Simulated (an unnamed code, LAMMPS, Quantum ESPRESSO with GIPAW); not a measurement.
# Reading the 29Si spectrum of a model silicate glass

The model is a silicate glass of 24 atoms, Si4K8O12, relaxed by DFT. Its 29Si parameters were calculated by GIPAW (PBE, shifts against TMS).

Simulated spectrum: 29Si MAS at 12.5 kHz, 23.5 T (198.9 MHz), lines broadened by 4 ppm; rigid lattice, with dipolar and J couplings left out.

δ (ppm), intensity and a bar:
```
     16.1       0.00 
      9.0       0.00 
      1.8       0.00 
     -5.3       0.01 
    -12.4       0.00 
    -18.9       0.07 ##
    -19.5       0.07 ##
    -26.6       0.03 #
    -33.7       0.00 
    -40.8       0.00 
    -48.0       0.00 
    -55.1       0.00 
    -62.2       0.01 
    -69.3       0.48 ##############
    -70.5       0.68 ####################
    -76.4       0.11 ###
    -81.2       1.00 ##############################
    -83.5       0.70 #####################
    -90.7       0.66 ####################
    -91.2       0.68 #####################
    -97.8       0.02 #
   -104.9       0.00 
   -112.0       0.00 
   -119.1       0.00 
   -126.2       0.00 
   -133.3       0.03 #
   -140.5       0.02 
   -144.6       0.06 ##
   -147.6       0.02 #
   -154.7       0.03 #
   -161.8       0.00 
   -168.9       0.00 
   -176.0       0.00 
   -183.2       0.00 
   -190.3       0.00 
   -197.4       0.00 
   -204.5       0.01 
   -211.6       0.00 
   -218.7       0.00 
   -225.8       0.00 
   -232.4       0.00
```

Well-separated maxima, weaker and overlapping ones left out (ppm: height): -18.9: 0.07, -70.5: 0.68, -81.2: 1.00, -91.2: 0.68, -144.6: 0.06. Spinning sidebands lie 63 ppm apart.

| line | δ_iso (ppm) | span on the shift scale (ppm) |
| --- | --- | --- |
| 1 | -70.8 | 82.2 |
| 2 | -80.2 | 102.4 |
| 3 | -82.7 | 107.1 |
| 4 | -91.1 | 86.4 |

**Question.** What surrounds the Si atoms behind each line?

In the model: Q1: line 1; Q2: lines 2, 3; Q3: line 4. The classes stand apart in shift.

| atom | surroundings | further | mean bond (Å) | bridge angle (°) | δ_iso (ppm) |
| --- | --- | --- | --- | --- | --- |
| Si3 | Q1 | next 1 Si | 1.663 | 155 | -70.8 |
| Si2 | Q2 | next 2 Si | 1.656 | 134 | -80.2 |
| Si1 | Q2 | next 2 Si | 1.656 | 144 | -82.7 |
| Si4 | Q3 | next 3 Si | 1.651 | 142 | -91.1 |

The mean 29Si shift falls with the number of bridging anions, by 10 to 11 ppm per bridge from Q1 to Q3, the order on which Qn assignments rest, though with so few atoms angles weigh in as well. The shares of structural units belong to this one small cell, cooled at 20 K/ps, and are not those of a real glass. The k mesh (2×2×2, shifted) is coarse and was not converged for this cell. The reference line of 29Si has a scatter of 1.4 ppm.

Wall times in the study that this comes from, which may hold more runs than are used here (PBE, K2SiO3, 24 atoms, k-mesh 2×2×2, cutoff 50 Ry), all on 4 MPI ranks of Arm Neoverse V1, shared host:

| program | run | wall time |
| --- | --- | --- |
| Quantum ESPRESSO's pw.x | SCF | 2.8 min |
| Quantum ESPRESSO's gipaw.x | NMR shieldings | 34 min |

Each time is that of one step. Some steps read the files of earlier runs, which need not all be listed here.

[Logs are printed without paths, hosts, clocks, repeated set-up lines and the standing remarks that a program may print on its own settings, such as how far it seeks lower states.]

[Hosts, paths, dates, database ids (printed as entryN), source tags and the programs' standing remarks are cut or masked in the printed files.]

[Where a shifted k mesh is named, it is that of the shielding runs; field gradients and relaxations by the unnamed code can have run on the unshifted mesh.]

[This study's Quantum ESPRESSO runs used a patched development version (8.0dev).]
